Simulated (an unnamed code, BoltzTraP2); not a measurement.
# Band extrema and thermoelectric coefficients of Na3SeBr (invented, antiperovskite type), part 2 of 4

Wanted: the gap, valleys, effective masses and constant-relaxation-time transport of Na3SeBr (invented, antiperovskite type).

unnamed code; DFT LDA, scalar-relativistic, plane waves, PAW.

So far, gap on the ground-state mesh (eV): step 2 (a first look on a coarse mesh) 1.81; step 3 (relaxing cell and atoms, k-mesh 6×6×6, smearing width 0.02 eV) 2.24. The relaxed cell has a = 5.284 Å (conventional setting).

## Step 5: Tighter thresholds

The runs that follow take small differences, which need a base closer to rest than an ordinary relaxation gives.

File input.yaml:

```yaml
crystal:
  lattice:
    - [5.2839990203, 0.0, 0.0]
    - [0.0, 5.2839990203, 0.0]
    - [0.0, 0.0, 5.2839990203]
  atoms:
    - { symbol: Br, position: [0.0, 0.0, 0.0] }
    - { symbol: Se, position: [0.5, 0.5, 0.5] }
    - { symbol: Na, position: [0.5, 0.5, 0.0] }
    - { symbol: Na, position: [0.5, 0.0, 0.5] }
    - { symbol: Na, position: [0.0, 0.5, 0.5] }
kpoints:
  mp_grid: { grid: [6, 6, 6] }
hamiltonian:
  xc: lda
scf:
  occupations: { method: fixed }
output:
  forces: true
  stress: true
  eigenvalues: true
relax:
  adjacent_minimum: "off"
  f_tol: 0.001
  max_steps: 60
  cell: { stress_tol: 0.01 }
```

Run with:

```
$ dft run input.yaml --threads 4 --pin off --max-ram 9216MiB --backend cpu --events-out ev --progress --plain --runs-dir out
```

Numbers of over 12 decimals in the logs are rounded to 6 here.

The log of the run:

```text
[...]
Crystal: 5 atoms, lattice volume = 147.533 Å³
Basis set: ecut = 420 eV, 2897 PW (Γ)
Bands: 30, of which v1, the nominal top of the filled ones, is band 25 counted from 1 (24 counted from 0)
Symmetry: 48 space group operations
[...]
k-points: 20 of 216
[...]
--- Relaxed structure (3 steps of the walk, 3 accepted, 1 SCFs on fresh bases) ---
[...]
cell:  # Å, volume = 147.3848 Å³
    - [5.282233, 0, 0]
    - [0, 5.282233, 0]
    - [0, 0, 5.282233]
  atoms:
    - { symbol: Br, position: [0, 0, 0] }
    - { symbol: Se, position: [0.500000, 0.500000, 0.500000] }
    - { symbol: Na, position: [0.500000, 0.500000, 0] }
    - { symbol: Na, position: [0.500000, 0, 0.500000] }
    - { symbol: Na, position: [0, 0.500000, 0.500000] }
[key lines of the parts left out:]
SCF converged after 6 iterations
Free energy (F): -12482.346042 eV
Fermi energy:    1.274448 eV
P = ⅓ Tr σ = 0.0002 GPa (0.002 kbar)
```

Run time: 5 s. Hardware: 4 threads of Arm Neoverse V2, shared host; peak memory 0.27 GiB; 18 s of CPU time.

Little changed from the start: no atom moved by 0.005 Å and no cell edge by 0.1 %.

Numbers from this step:

```
pressure                            : 1.59e-4 GPa
volume per atom                     : 29.48 Å³
gap on the ground-state mesh        : 2.236 eV
direct gap on the ground-state mesh : 2.236 eV
```

## Step 6: Bands over the whole zone

Transport needs the bands over the whole zone. They are solved at fixed density on 10×10×10 points, with empty bands.

File input.yaml:

```yaml
crystal:
  lattice:
    - [5.2822328011, 0.0, 0.0]
    - [0.0, 5.2822328011, 0.0]
    - [0.0, 0.0, 5.2822328011]
  atoms:
    - { symbol: Br, position: [0.0, 0.0, 0.0] }
    - { symbol: Se, position: [0.5, 0.5, 0.5] }
    - { symbol: Na, position: [0.5, 0.5, 0.0] }
    - { symbol: Na, position: [0.5, 0.0, 0.5] }
    - { symbol: Na, position: [0.0, 0.5, 0.5] }
kpoints:
  mp_grid: { grid: [6, 6, 6] }
  band_path:
    path:
      - [[0.0, 0.0, 0.0], [0.0, 0.5, 0.0], [0.5, 0.5, 0.0], [0.0, 0.0, 0.0], [0.5, 0.5, 0.5], [0.0, 0.5, 0.0]]
      - [[0.5, 0.5, 0.5], [0.5, 0.5, 0.0]]
    npoints: 8
hamiltonian:
  xc: lda
scf:
  occupations: { method: gaussian, width: 0.01 }
  n_extra_bands: 11
output:
  eigenvalues: true
  boltztrap: { nscf_kmesh: [10, 10, 10] }
checkpoint:
  read: start.run
  write: ck
  compress: false
  write_wavefunctions: false
  write_every: 100000
```

The log of the run:

```text
[...]
Crystal: 5 atoms, lattice volume = 147.385 Å³
Basis set: ecut = 420 eV, 2897 PW (Γ)
Bands: 36, of which v1, the nominal top of the filled ones, is band 25 counted from 1 (24 counted from 0)
Symmetry: 48 space group operations
[...]
k-points: 20 of 216
[...]
SCF iter   3: F=-12482.346042 eV  HF=-12482.346042 eV  |F-HF|=2.47e-10  |Δ(HF+E_count)|=  3.26e-10  Δρ=5.04e-7  dr2=1.70e-10  ethr=1.17e-12  ⟨swp⟩=1.0  Hψ=1708  notcnv=0
SCF 1 converged in 3 iterations: F = -12482.346042 eV  dr2 = 1.70e-10
[...]
NSCF: frozen V_eff on 50 k-points
[...]
SCF converged after 3 iterations
Free energy (F): -12482.346042 eV
[...]
Internal energy: -12482.346042 eV  (E = F + TS)
E sigma→0 (E₀):  -12482.346042 eV
Fermi energy:    2.392640 eV
[...]
--- Band table (eV; the first three rows and the last of 20) ---
  k-point 0: bands = [... 21 lower, 0.0704, 1.2744, 1.2744, 1.2744, 3.5108, 6.1459, 6.1459, 9.0749, ... 7 higher]
  k-point 1: bands = [... 21 lower, 0.1138, 0.9669, 1.2238, 1.2238, 3.9773, 6.2940, 6.4189, 8.8044, ... 7 higher]
  k-point 2: bands = [... 21 lower, 0.2158, 0.4917, 1.1065, 1.1065, 4.9470, 6.6643, 6.7224, 8.5100, ... 7 higher]
  k-point 19: bands = [... 21 lower, -0.0491, 0.4443, 0.4443, 0.4443, 7.0593, 7.0593, 7.0593, 8.0006, ... 7 higher]
```

Elapsed: 4.7 s, on 4 threads; peak memory 0.29 GiB.

Electronic bands along the path, in eV, zero at the Fermi level of the run; v1 is the highest filled band, c1 the lowest empty one:

| point | v4 | v3 | v2 | v1 | c1 | c2 | c3 | c4 |
| --- | --- | --- | --- | --- | --- | --- | --- | --- |
| Γ | -2.32 | -1.12 | -1.12 | -1.12 | 1.12 | 3.75 | 3.75 | 6.68 |
| halfway | -2.23 | -1.68 | -1.22 | -1.22 | 2.04 | 4.08 | 4.23 | 6.24 |
| X | -2.11 | -2.11 | -1.36 | -1.36 | 3.60 | 3.61 | 4.80 | 5.51 |
| halfway | -2.09 | -1.57 | -1.36 | -1.33 | 3.28 | 3.63 | 5.03 | 5.51 |
| M | -2.07 | -1.34 | -1.34 | -1.30 | 2.89 | 3.49 | 5.14 | 5.14 |
| halfway | -2.17 | -1.71 | -1.27 | -1.24 | 2.51 | 4.12 | 4.74 | 5.68 |
| Γ | -2.32 | -1.12 | -1.12 | -1.12 | 1.12 | 3.75 | 3.75 | 6.68 |
| halfway | -2.50 | -1.48 | -1.42 | -1.42 | 3.04 | 4.69 | 4.70 | 4.70 |
| R | -2.44 | -1.95 | -1.95 | -1.95 | 4.67 | 4.67 | 4.67 | 5.61 |
| halfway | -2.29 | -1.67 | -1.52 | -1.33 | 3.58 | 4.09 | 4.61 | 5.09 |
| X | -2.11 | -2.11 | -1.36 | -1.36 | 3.60 | 3.61 | 4.80 | 5.51 |
| jump to R | -2.44 | -1.95 | -1.95 | -1.95 | 4.67 | 4.67 | 4.67 | 5.61 |
| halfway | -2.27 | -1.65 | -1.58 | -1.58 | 3.62 | 4.36 | 4.82 | 4.82 |
| M | -2.07 | -1.34 | -1.34 | -1.30 | 2.89 | 3.49 | 5.14 | 5.14 |

On this path the gap is direct, 2.24 eV, with the valence top at Γ and the conduction bottom at Γ.

## Step 7: Curvature at the band edges

The curvature is taken from levels at small steps around each extremum, in 13 directions and at two step lengths.

input.yaml, the sections that differ from step 6:

```yaml
kpoints:
  mp_grid: { grid: [6, 6, 6] }
output:
  eigenvalues: true
  eigenstates:
    kpoints:
      - [0.0, 0.0, 0.0]
      - [0.006725548, 0.0, 0.0]
      - [0.0, 0.006725548, 0.0]
      - [0.0, 0.0, 0.006725548]
      - [0.00475568, 0.00475568, 0.0]
      - [0.00475568, -0.00475568, 0.0]
      - [0.00475568, 0.0, 0.00475568]
      - [0.00475568, 0.0, -0.00475568]
      [... 151 more points cut here ...]
# crystal, hamiltonian, scf, checkpoint: as in step 6
```

The log of the run:

```text
[...]
Crystal: 5 atoms, lattice volume = 147.385 Å³
Basis set: ecut = 420 eV, 2897 PW (Γ)
Bands: 36, of which v1, the nominal top of the filled ones, is band 25 counted from 1 (24 counted from 0)
Symmetry: 48 space group operations
[...]
k-points: 20 of 216
[...]
SCF iter   3: F=-12482.346042 eV  HF=-12482.346042 eV  |F-HF|=2.47e-10  |Δ(HF+E_count)|=  3.26e-10  Δρ=5.04e-7  dr2=1.70e-10  ethr=1.17e-12  ⟨swp⟩=1.0  Hψ=1708  notcnv=0
SCF 1 converged in 3 iterations: F = -12482.346042 eV  dr2 = 1.70e-10
[...]
SCF converged after 3 iterations
Free energy (F): -12482.346042 eV
[...]
Internal energy: -12482.346042 eV  (E = F + TS)
E sigma→0 (E₀):  -12482.346042 eV
Fermi energy:    2.392640 eV
[...]
--- Band table (eV; the first three rows and the last of 20) ---
  k-point 0: bands = [... 21 lower, 0.0704, 1.2744, 1.2744, 1.2744, 3.5108, 6.1459, 6.1459, 9.0749, ... 7 higher]
  k-point 1: bands = [... 21 lower, 0.1138, 0.9669, 1.2238, 1.2238, 3.9773, 6.2940, 6.4189, 8.8044, ... 7 higher]
  k-point 2: bands = [... 21 lower, 0.2158, 0.4917, 1.1065, 1.1065, 4.9470, 6.6643, 6.7224, 8.5100, ... 7 higher]
  k-point 19: bands = [... 21 lower, -0.0491, 0.4443, 0.4443, 0.4443, 7.0593, 7.0593, 7.0593, 8.0006, ... 7 higher]
```

Wall time 8.4 s (4 threads); peak memory 0.49 GiB.

This step gave:

| Item | Value |
| --- | --- |
| gap | 2.236 eV |
| least direct gap at the extrema | 2.236 eV |

Principal masses from central differences at 0.008 and 0.03 1/Å; none where several bands meet, where no mass tensor could be fitted or where the gap at the point is too small for a parabola. Band extrema:

| band | point | k1 | k2 | k3 | valleys in the zone | degeneracy | E - E_VBM (eV) | direct gap there (eV) | m1 (m_e) | m2 (m_e) | m3 (m_e) | DOS mass of one valley (m_e) | conductivity mass (m_e) | non-parabolicity (1/eV) |
| --- | --- | --- | --- | --- | --- | --- | --- | --- | --- | --- | --- | --- | --- | --- |
| conduction | Γ | 0 | 0 | 0 | 1 | 1 | 2.236 | 2.236 | 0.275 | 0.275 | 0.275 | 0.275 | 0.275 | - |
| valence | Γ | 0 | 0 | 0 | 1 | 3 | 0 | 2.236 | - | - | - | - | - | - |
| valence | M | 0 | -0.5 | -0.5 | 3 | 1 | -0.1842 | 4.197 | 0.727 | 10.9 | 10.9 | 4.42 | 1.92 | - |

Cartesian directions of the cell. Directional masses, by row:

```csv
band,point,branch from the edge,offset from the edge (eV),m along 100 (m_e),m along 010 (m_e),m along 001 (m_e),m along 110 (m_e),m along 101 (m_e),m along 011 (m_e),m along 111 (m_e)
conduction,Γ,1,0,0.275,0.275,0.275,0.275,0.275,0.275,0.275
valence,Γ,1,0,2.79,2.79,2.79,3.54,3.54,3.54,3.25
valence,Γ,2,0,2.79,2.79,2.79,2.8,2.8,2.8,3.25
valence,Γ,3,0,0.383,0.383,0.383,0.373,0.373,0.373,0.369
valence,M,1,0,0.71,9.68,9.68,1.38,1.38,9.78,1.96
valence,M,2,0.0351,1.27,8.49,8.49,2.07,2.07,-,6.32
valence,M,3,0.0351,1.27,1.33,1.33,1.3,1.3,0.976,1.03
```

Band alignment, in eV, zero at the valence-band maximum:

|  | energy (eV) |
| --- | --- |
| conduction Γ | 2.24 |
| valence Γ | 0.00 |
| valence Γ | 0.00 |
| valence Γ | 0.00 |
| valence M | -0.18 |
| valence M | -0.22 |
| valence M | -0.22 |

The refined gap is 2.236 eV, within a few meV of the value on the ground-state mesh. The valence top is threefold here, which spin–orbit coupling would split.

[end of part 2 of 4]

[Launcher and loader lines and one remark on files are left out of these logs.]

[Logs are printed without paths, hosts, clocks, repeated set-up lines and the standing remarks that a program may print on its own settings, such as how far it seeks lower states.]

[Hosts, paths, dates, database ids (printed as entryN), source tags and the programs' standing remarks are cut or masked in the printed files.]
